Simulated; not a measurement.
**Cl-SiSi-Cl chair monolayer in a perpendicular field**

What dipole does a perpendicular field induce in the Cl-SiSi-Cl chair monolayer, and does the gap follow? A positive field points along +c.

Main program and level: unnamed code; plane-wave DFT, PBE-D3(BJ), built-in PAW (set soft_1); PAW set soft_1.

### Step 1. Starting point

The cell holds 4 atoms: 2 Cl and 2 Si. Cell: a = 3.663 Å, b = 3.663 Å, c = 41.000 Å, α = 90.0°, β = 90.0°, γ = 120.0°. Vacuum lies along c.

### Step 2. Relaxation

The starting cell is a guess, so the in-plane lattice and the atoms are relaxed first, with the slab cut off from its images along the normal.

File input.yaml:

```yaml
crystal:
  lattice:
    - [3.663, 0.0, 0.0]
    - [-1.8315, 3.1722510541, 0.0]
    - [0.0, 0.0, 41.0000000012]
  atoms:
    - { symbol: Cl, position: [0.6666666667, 0.3333333333, 0.4390243902] }
    - { symbol: Si, position: [0.6666666667, 0.3333333333, 0.4909756098] }
    - { symbol: Si, position: [0.3333333333, 0.6666666667, 0.5090243902] }
    - { symbol: Cl, position: [0.3333333333, 0.6666666667, 0.5609756098] }
  periodic: [true, true, false]
kpoints:
  mp_grid: { grid: [12, 12, 1] }
hamiltonian:
  xc: pbe
  dispersion: d3bj
  pseudopotentials: { kind: paw, paw: { folder: soft_1 } }
scf:
  occupations: { method: fermi_dirac, width: 0.05 }
  convergence: { dr2_threshold: 1.0e-09 }
relax:
  f_tol: 0.004
  max_steps: 90
  cell: {}
output:
  write_potential: true
  write_density: true
  volumetric_format: npy
```

Launch:

```sh
dft run input.yaml --threads 2 --pin off --max-ram 3072MiB --backend cpu --events-out ev --progress --plain --runs-dir out
```

Numbers of over 12 decimals in the logs are rounded to 6 here.

The program printed:

```text
Warning: relax.cell: scf.convergence.dr2_threshold = 1e-9 eV is looser than the 1.7777777769e-10 eV advised for a relaxation that steers and ends on the stress (1e-10 eV for each atom of the cell: 4, times the square of relax.cell.stress_2d_tol = 0.05 N/m over 15.0 Å (the atoms' height at the walk's start and 5 Å past either face), 3.333e-2 GPa, over a crystal's default 0.05). What an SCF threshold leaves in a stress goes as its square root, and in the free energy as the threshold itself, and one threshold admits the most on a small cell: [figures from the program's tests cut] Set scf.convergence.dr2_threshold to 1.7777777769e-10 eV or tighter. [rest of the remark cut]
Engine: dft, aarch64-unknown-linux-gnu
Pseudopotentials: kind: paw
Pseudopotential: Cl, paw, valence charge 7, recommended cutoff 420 eV (normal), soft_1/Cl.paw
Pseudopotential: Si, paw, valence charge 4, recommended cutoff 420 eV (normal), soft_1/Si.paw
Functional definition: PBE
  parameter kappa = 0.804
  parameter beta = 0.066725
  exchange = pbe_x(kappa = kappa, mu = beta*pi^2/3)
  correlation = pbe_c(beta = beta)
Crystal: 4 atoms, lattice volume = 476.418 Å³
Basis set: ecut = 420 eV, 9245 PW (Γ), exchange–correlation on 50×50×576 points (8 copies of the dense FFT grid, shifted against one another)
Bands: 15, of which v1, the nominal top of the filled ones, is band 11 counted from 1 (10 counted from 0)
Symmetry: 12 space group operations
Space group: P-3m1 (ITA 164), of the structure as read, at distance tolerance 7.8e-5 Å
k-points: 19 of 144
Non-local potential: Cl, projectors of the file, l = 0: 2, l = 1: 2, l = 2: 1
Non-local potential: Si, projectors of the file, l = 0: 2, l = 1: 2, l = 2: 1
PAW form: soft (Blöchl's): semilocal exchange-correlation on the pseudo side does not see the compensation charge
PAW one-centre angular grid: Cl, 110 points (default); XC on 64 Gauss nodes
PAW one-centre angular grid: Si, 110 points (default); XC on 64 Gauss nodes
Initial density: superposition of atomic densities (neutral atoms: chi_scale 0, normalization atom)
Initial wavefunctions: pseudopotential atomic-orbital guess
Functional: x = pbe(κ = 0.804, μ = 0.219515), c = pbe(β = 0.066725)
SCF iter   1: F=—  HF=-3434.021936 eV  |F-HF|=—  |Δ(HF+E_count)|=         —  Δρ=1.87e-2  dr2=1.43e0  ethr=3.10e-3  ⟨swp⟩=19.1  Hψ=3908  notcnv=0
preconditioner: auto → Resta (q_TF=auto, 1.634 Å⁻¹)  ε∞=1.6  [insulator: Δε(μ)=1.216 eV  Ē_g=10.177 eV  σ=0.050 eV  W_gap=1.00  n_scr=20 (ndim 8)  ℏωp=8.0 eV  f_vac=0.782  D(μ)=0.00/eV (n_scr^D=0)  ε∞_Penn≈1.6  vacuum switching on, ρ_ref=7.5e-3 e/Å³]
SCF iter   2: F=—  HF=-3433.703413 eV  |F-HF|=—  |Δ(HF+E_count)|=   3.19e-1  Δρ=8.75e-3  dr2=2.72e-1  ethr=3.10e-3  ⟨swp⟩=3.9  Hψ=754  notcnv=0
SCF iter   3: F=—  HF=-3433.655792 eV  |F-HF|=—  |Δ(HF+E_count)|=   4.76e-2  Δρ=1.13e-3  dr2=7.77e-3  ethr=1.24e-3  ⟨swp⟩=4.1  Hψ=574  notcnv=0
SCF iter   4: F=—  HF=-3433.655750 eV  |F-HF|=—  |Δ(HF+E_count)|=   4.16e-5  Δρ=3.38e-4  dr2=8.15e-4  ethr=3.53e-5  ⟨swp⟩=3.6  Hψ=794  notcnv=0
SCF iter   5: F=—  HF=-3433.655859 eV  |F-HF|=—  |Δ(HF+E_count)|=   1.09e-4  Δρ=1.60e-4  dr2=2.92e-4  ethr=3.71e-6  ⟨swp⟩=3.4  Hψ=633  notcnv=0
SCF iter   6: F=—  HF=-3433.655864 eV  |F-HF|=—  |Δ(HF+E_count)|=   5.23e-6  Δρ=5.46e-5  dr2=3.08e-5  ethr=1.33e-6  ⟨swp⟩=2.5  Hψ=456  notcnv=0
SCF iter   7: F=—  HF=-3433.655915 eV  |F-HF|=—  |Δ(HF+E_count)|=   5.10e-5  Δρ=1.56e-5  dr2=2.64e-6  ethr=1.40e-7  ⟨swp⟩=2.9  Hψ=616  notcnv=0
SCF iter   8: F=—  HF=-3433.655984 eV  |F-HF|=—  |Δ(HF+E_count)|=   6.96e-5  Δρ=2.26e-6  dr2=2.21e-8  ethr=1.20e-8  ⟨swp⟩=2.9  Hψ=628  notcnv=0
SCF iter   9: F=-3433.655984 eV  HF=-3433.655984 eV  |F-HF|=5.27e-10  |Δ(HF+E_count)|=   5.22e-8  Δρ=2.70e-7  dr2=3.60e-10  ethr=4.55e-12  ⟨swp⟩=11.1  Hψ=2892  notcnv=0
SCF 1 converged in 9 iterations: F = -3433.655984 eV  dr2 = 3.60e-10
  greatest PAW one-centre occupation: 0.907 electrons in one spin orbital (limit 2), on the Cl atom at site 3 (counted from 0), in its partial waves of l = 0
relax step   1: F+E_penalty+E_count = -3433.65598437 eV  Δ(F+E_penalty+E_count) = +0.000e0 eV  max|allowed force component| = 1.630e0 eV/Å  Δτ_max = 0.0000 Å  P = +7.112 N/m  Ω = 476.418 Å³  fix = [c, alpha, beta]  reactions: c +0.000 N/m  (9 SCF iters, accepted)
Crystal: 4 atoms, lattice volume = 511.554 Å³
Basis set: ecut = 420 eV, 10025 PW (Γ), exchange–correlation on 50×50×576 points (8 copies of the dense FFT grid, shifted against one another)
Initial density: handed on by an earlier stage of this run
Initial wavefunctions: those handed on with the density
iter 1 solved again at ethr=1.39e-4 eV; its pass at ethr=3.10e-3 eV (dr2=3.05e-2 eV) is discarded
SCF iter   1: F=—  HF=-3433.952787 eV  |F-HF|=—  |Δ(HF+E_count)|=         —  Δρ=2.58e-3  dr2=3.29e-2  ethr=1.39e-4  ⟨swp⟩=2.5  Hψ=3433  notcnv=0
preconditioner: auto → Resta (q_TF=auto, 1.615 Å⁻¹)  ε∞=1.6  [insulator: Δε(μ)=1.180 eV  Ē_g=10.229 eV  σ=0.050 eV  W_gap=1.00  n_scr=20 (ndim 8)  ℏωp=7.7 eV  f_vac=0.792  D(μ)=0.00/eV (n_scr^D=0)  ε∞_Penn≈1.6  vacuum switching on, ρ_ref=7.6e-3 e/Å³]
SCF iter   2: F=—  HF=-3433.943199 eV  |F-HF|=—  |Δ(HF+E_count)|=   9.59e-3  Δρ=1.10e-3  dr2=5.26e-3  ethr=1.39e-4  ⟨swp⟩=3.7  Hψ=579  notcnv=0
SCF iter   3: F=—  HF=-3433.941989 eV  |F-HF|=—  |Δ(HF+E_count)|=   1.21e-3  Δρ=2.77e-4  dr2=4.02e-4  ethr=2.39e-5  ⟨swp⟩=2.6  Hψ=568  notcnv=0
SCF iter   4: F=—  HF=-3433.942002 eV  |F-HF|=—  |Δ(HF+E_count)|=   1.36e-5  Δρ=8.79e-5  dr2=5.95e-5  ethr=1.83e-6  ⟨swp⟩=3.6  Hψ=686  notcnv=0
SCF iter   5: F=—  HF=-3433.942021 eV  |F-HF|=—  |Δ(HF+E_count)|=   1.86e-5  Δρ=3.45e-5  dr2=6.19e-6  ethr=2.71e-7  ⟨swp⟩=3.1  Hψ=570  notcnv=0
SCF iter   6: F=—  HF=-3433.942029 eV  |F-HF|=—  |Δ(HF+E_count)|=   7.83e-6  Δρ=6.60e-6  dr2=2.54e-7  ethr=2.81e-8  ⟨swp⟩=3.3  Hψ=648  notcnv=0
SCF iter   7: F=—  HF=-3433.942095 eV  |F-HF|=—  |Δ(HF+E_count)|=   6.58e-5  Δρ=1.95e-6  dr2=2.20e-8  ethr=1.15e-9  ⟨swp⟩=2.3  Hψ=490  notcnv=0
SCF iter   8: F=—  HF=-3433.942095 eV  |F-HF|=—  |Δ(HF+E_count)|=   2.59e-8  Δρ=4.64e-7  dr2=1.24e-9  ethr=1.00e-10  ⟨swp⟩=3.6  Hψ=688  notcnv=0
SCF iter   9: F=-3433.942095 eV  HF=-3433.942095 eV  |F-HF|=2.73e-11  |Δ(HF+E_count)|=  8.55e-11  Δρ=8.02e-8  dr2=3.24e-11  ethr=4.55e-12  ⟨swp⟩=11.6  Hψ=2306  notcnv=0
SCF 2 converged in 9 iterations: F = -3433.942095 eV  dr2 = 3.24e-11
  greatest PAW one-centre occupation: 0.906 electrons in one spin orbital (limit 2), on the Cl atom at site 3 (counted from 0), in its partial waves of l = 0
[...]
SCF iter   4: F=—  HF=-3433.990546 eV  |F-HF|=—  |Δ(HF+E_count)|=   4.23e-6  Δρ=4.68e-5  dr2=1.18e-5  ethr=4.74e-6  ⟨swp⟩=2.4  Hψ=490  notcnv=0
SCF iter   5: F=—  HF=-3433.990501 eV  |F-HF|=—  |Δ(HF+E_count)|=   4.57e-5  Δρ=1.99e-5  dr2=1.33e-6  ethr=5.35e-8  ⟨swp⟩=3.6  Hψ=711  notcnv=0
SCF iter   6: F=—  HF=-3433.990570 eV  |F-HF|=—  |Δ(HF+E_count)|=   6.92e-5  Δρ=4.93e-6  dr2=1.67e-7  ethr=6.05e-9  ⟨swp⟩=2.7  Hψ=588  notcnv=0
SCF iter   7: F=—  HF=-3433.990570 eV  |F-HF|=—  |Δ(HF+E_count)|=   8.20e-9  Δρ=1.79e-6  dr2=2.33e-8  ethr=7.57e-10  ⟨swp⟩=2.5  Hψ=534  notcnv=0
SCF iter   8: F=—  HF=-3433.990570 eV  |F-HF|=—  |Δ(HF+E_count)|=  6.99e-10  Δρ=3.51e-7  dr2=1.40e-9  ethr=1.06e-10  ⟨swp⟩=3.7  Hψ=689  notcnv=0
SCF iter   9: F=-3433.990570 eV  HF=-3433.990570 eV  |F-HF|=1.09e-10  |Δ(HF+E_count)|=  2.25e-10  Δρ=1.44e-7  dr2=1.94e-10  ethr=4.55e-12  ⟨swp⟩=10.9  Hψ=2200  notcnv=0
SCF 3 converged in 9 iterations: F = -3433.990570 eV  dr2 = 1.94e-10
relax step   3: F+E_penalty+E_count = -3433.99056998 eV  Δ(F+E_penalty+E_count) = -4.848e-2 eV  max|allowed force component| = 2.803e-1 eV/Å  Δτ_max = 0.0434 Å  P = +0.205 N/m  Ω = 531.220 Å³  energy of the carried Pulay correction = -2.624e-4 eV  fix = [c, alpha, beta]  reactions: c +0.000 N/m  (9 SCF iters, accepted)
[...]
relax step   4: F+E_penalty+E_count = -3434.00438795 eV  Δ(F+E_penalty+E_count) = -1.382e-2 eV  max|allowed force component| = 9.001e-2 eV/Å  Δτ_max = 0.0365 Å  P = +0.023 N/m  Ω = 538.394 Å³  energy of the carried Pulay correction = -2.947e-4 eV  fix = [c, alpha, beta]  reactions: c +0.000 N/m  (8 SCF iters, accepted)
[...]
relax step   5: F+E_penalty+E_count = -3434.00482303 eV  Δ(F+E_penalty+E_count) = -4.351e-4 eV  max|allowed force component| = 1.805e-2 eV/Å  Δτ_max = 0.0039 Å  P = +0.031 N/m  Ω = 538.359 Å³  energy of the carried Pulay correction = -2.945e-4 eV  fix = [c, alpha, beta]  reactions: c +0.000 N/m  (6 SCF iters, accepted)
[...]
relax step   6: F+E_penalty+E_count = -3434.00485328 eV  Δ(F+E_penalty+E_count) = -3.025e-5 eV  max|allowed force component| = 3.830e-4 eV/Å  Δτ_max = 0.0006 Å  P = +0.004 N/m  Ω = 538.809 Å³  energy of the carried Pulay correction = -2.965e-4 eV  fix = [c, alpha, beta]  reactions: c +0.000 N/m  (5 SCF iters, accepted)
Basis set: ecut = 420 eV, 10661 PW (Γ), exchange–correlation on 54×54×576 points (8 copies of the dense FFT grid, shifted against one another)
Initial wavefunctions: pseudopotential atomic-orbital guess (no wavefunctions were taken with the density)
iter 1 solved again at ethr=4.76e-6 eV; its pass at ethr=3.10e-3 eV (dr2=1.05e-3 eV) is discarded
SCF iter   1: F=—  HF=-3434.004967 eV  |F-HF|=—  |Δ(HF+E_count)|=         —  Δρ=2.86e-5  dr2=4.93e-7  ethr=4.76e-6  ⟨swp⟩=4.3  Hψ=4415  notcnv=0
eigensolver tolerance schedule: the retry pair's looser diagonalisation over-reported the residual by 2123.96 of it (diagonalisation noise at an unbounded share of the residual, at the tolerance the schedule requests for it); recorded, not acted on — ethr = c·dr2/N_el stays at c = 1.0e-1
preconditioner: auto → Resta (q_TF=auto, 1.601 Å⁻¹)  ε∞=1.6  [insulator: Δε(μ)=1.272 eV  Ē_g=10.113 eV  σ=0.050 eV  W_gap=1.00  n_scr=20 (ndim 8)  ℏωp=7.5 eV  f_vac=0.790  D(μ)=0.00/eV (n_scr^D=0)  ε∞_Penn≈1.6  vacuum switching on, ρ_ref=7.4e-3 e/Å³]
SCF iter   2: F=—  HF=-3434.005242 eV  |F-HF|=—  |Δ(HF+E_count)|=   2.75e-4  Δρ=1.49e-5  dr2=4.48e-7  ethr=2.24e-9  ⟨swp⟩=5.0  Hψ=965  notcnv=0
SCF iter   3: F=—  HF=-3434.005273 eV  |F-HF|=—  |Δ(HF+E_count)|=   3.07e-5  Δρ=9.31e-6  dr2=3.89e-8  ethr=2.04e-9  ⟨swp⟩=3.0  Hψ=495  notcnv=0
SCF iter   4: F=—  HF=-3434.005302 eV  |F-HF|=—  |Δ(HF+E_count)|=   2.91e-5  Δρ=1.83e-6  dr2=1.44e-8  ethr=1.77e-10  ⟨swp⟩=3.3  Hψ=636  notcnv=0
SCF iter   5: F=—  HF=-3434.005304 eV  |F-HF|=—  |Δ(HF+E_count)|=   2.15e-6  Δρ=5.29e-7  dr2=2.63e-9  ethr=6.53e-11  ⟨swp⟩=2.5  Hψ=441  notcnv=0
SCF iter   6: F=-3434.005304 eV  HF=-3434.005304 eV  |F-HF|=3.97e-9  |Δ(HF+E_count)|=   7.73e-8  Δρ=1.12e-7  dr2=7.00e-11  ethr=4.55e-12  ⟨swp⟩=17.1  Hψ=2815  notcnv=0
SCF 7 converged in 6 iterations: F = -3434.005304 eV  dr2 = 7.00e-11
relax step   7: F+E_penalty+E_count = -3434.00530393 eV  Δ(F+E_penalty+E_count) = -4.506e-4 eV  max|allowed force component| = 6.769e-4 eV/Å  Δτ_max = 0.0000 Å  P = +0.009 N/m  Ω = 538.809 Å³  fix = [c, alpha, beta]  reactions: c +0.000 N/m  stress off target by 9.30e-3 N/m on what of the cell is left free  SCF on the basis re-selected at this cell (its energy is not comparable with the rows above)  (6 SCF iters)
basis re-selected at this cell: Δ(F+E_penalty+E_count) = -4.506e-4 eV, ΔP = +0.005 N/m vs the last step (what re-selecting the basis moved, of the pressure what is left beyond the Pulay correction that the steps carried, after the strain that the cell walked since its last selection, with what the two solves' SCF thresholds leave and, on support functions, any second-order correction that the steps lacked; it is no measure of the basis error at this ecutwfc). The dense FFT grid was sized anew with the basis: this SCF ran on 27×27×288 points, the steps before it on 25×25×288, so part of this shift can come from that change (see relax.cell in the input reference). [rest of the remark cut]
SCF converged after 6 iterations
Free energy (F): -3434.005304 eV
Harris-Foulkes:  -3434.005304 eV  (|F-HF|=3.97e-9)
Internal energy: -3434.005304 eV  (E = F + TS)
E sigma→0 (E₀):  -3434.005304 eV
Entropy (-TS):   -0.000000 eV (-0.000 meV/atom)
Fermi energy:    -5.132243 eV
--- Per-component energies (eV) ---
  E_band       = -262.925443
  E_kinetic    = 387.128461
  E_local      = -26990.719346  (includes V_loc(G=0)·N_el)
  E_nonlocal   = 107.483552
  E_hartree    = 13284.846237
  E_xc         = -327.351940
  E_vxc        = -327.702085  (∫ρ·V_xc dr)
  E_paw        = -2341.195871  (= ΣΔE_a)
  E_vpaw       = -8.809201  (= ΣTr[D̂ρ^β])
  E_aug_tail   = 0.000299  (compensation charges beyond the density's cutoff)
  E_ewald      = 12446.497770
  E_disp       = -0.694467  (pairwise vdW)
  E_smearing   = -0.000000  (= −TS)
  E_closure    = 0.000000  (closes the sum)
  Σ components = -3434.005304   (vs F -3434.005304, Δ=0.00e0)
--- Forces (eV/Å), atoms counted from 1 ---
  atom   1  Cl    -0.00000000     0.00000000     0.00036790
  atom   2  Si     0.00000000    -0.00000000    -0.00067690
  atom   3  Si    -0.00000000     0.00000000     0.00067690
  atom   4  Cl     0.00000000     0.00000000    -0.00036790
  max |Σ_I F_I| component: 1.85e-17 eV/Å
--- 2D stress c σ (N/m, compression-positive) ---
        0.009305      -0.000000      -0.000000
        0.000000       0.009305      -0.000000
       -0.000000      -0.000000       0.000000
  P = ½ c Tr σ = 0.0093 N/m
--- Band table (eV; the first three rows and the last of 19) ---
  k-point 0: bands = [... 7 lower, -8.2118, -8.2118, -5.7926, -5.7926, -4.5207, -2.4884, -2.2712, -2.2712]
  k-point 1: bands = [... 7 lower, -8.2891, -8.2279, -6.2768, -5.9003, -4.2264, -2.4794, -2.0347, -1.9983]
  k-point 2: bands = [... 7 lower, -8.4859, -8.2749, -7.0572, -6.1382, -3.8837, -2.7605, -1.2894, -1.0835]
  k-point 18: bands = [... 7 lower, -9.1460, -8.5470, -8.5470, -7.8034, -1.8265, -1.8265, -0.8709, 0.4372]
  the weakly bound empty levels are not read free of the cell's end (no_gap_told)
--- Relaxed structure (6 steps of the walk, 6 accepted, 1 SCFs on fresh bases) ---
  F+E_penalty+E_count = -3434.00530393 eV   max|allowed force component| = 6.769e-4 eV/Å   (the final SCF, on the basis selected at the relaxed cell)
  cell:  # Å, volume = 538.8091 Å³
    - [3.895473, 0.0, 0]
    - [-1.947737, 3.373579, 0]
    - [0, 0, 41.0000000012]
  atoms:
    - { symbol: Cl, position: [0.666667, 0.333333, 0.440477] }
    - { symbol: Si, position: [0.666667, 0.333333, 0.491079] }
    - { symbol: Si, position: [0.333333, 0.666667, 0.508921] }
    - { symbol: Cl, position: [0.333333, 0.666667, 0.559523] }
```

The job ended after 40 s (2 threads of Arm Neoverse V1, shared host; peak memory 0.66 GiB; 77 s of CPU time).

Step by step:

```
step  energy less that of the first step (eV)  largest force component (eV/Å)  volume (Å³)
   1                                   0.0000                          1.6296       476.42
   2                                  -0.2861                          0.6523       511.55
   3                                  -0.3346                          0.2803       531.22
   4                                  -0.3484                          0.0900       538.39
   5                                  -0.3488                          0.0181       538.36
   6                                  -0.3489                          0.0004       538.81
  7*                                  -0.3493                          0.0007       538.81
```

Relaxation steps marked * repeat the geometry before them on a plane-wave basis chosen anew for their cell, so energy and pressure can jump there.

The run keeps the 12 symmetry operations that it works with, so distortions that break them were not tested.

```csv
cell as run,before,after,change
a (Å),3.663,3.895,+6.3 %
b (Å),3.663,3.895,+6.3 %
```

The atoms that moved most (Å, along periodic axes as changes of fractional coordinates times the final cell, across vacuum about the mean position):

```
atom     dx     dy      dz  length
 Cl1  0.000  0.000   0.060   0.060
 Cl4  0.000  0.000  -0.060   0.060
```

Final coordinates:

```cif
data_structure
_symmetry_space_group_name_H-M 'P 1'
_symmetry_Int_Tables_number 1
_cell_length_a 3.8955
_cell_length_b 3.8955
_cell_length_c 41.0000
_cell_angle_alpha 90.000
_cell_angle_beta 90.000
_cell_angle_gamma 120.000
_cell_volume 538.81
loop_
_atom_site_label
_atom_site_type_symbol
_atom_site_fract_x
_atom_site_fract_y
_atom_site_fract_z
_atom_site_occupancy
Cl1 Cl 0.66667 0.33333 0.44048 1
Si2 Si 0.66667 0.33333 0.49108 1
Si3 Si 0.33333 0.66667 0.50892 1
Cl4 Cl 0.33333 0.66667 0.55952 1
```

The lattice constant a goes from 3.663 to 3.895 Å.

(Part 1 of 2 ends here.)

[Logs are printed without paths, hosts, clocks, repeated set-up lines and the standing remarks that a program may print on its own settings, such as how far it seeks lower states.]

[Hosts, paths, dates, database ids (printed as entryN), source tags and the programs' standing remarks are cut or masked in the printed files.]

[Maps of the electrostatic potential energy from the program leave out the sawtooth potential of an applied field or a dipole correction, so their vacuum need not be flat; planar profiles and work functions include it.]
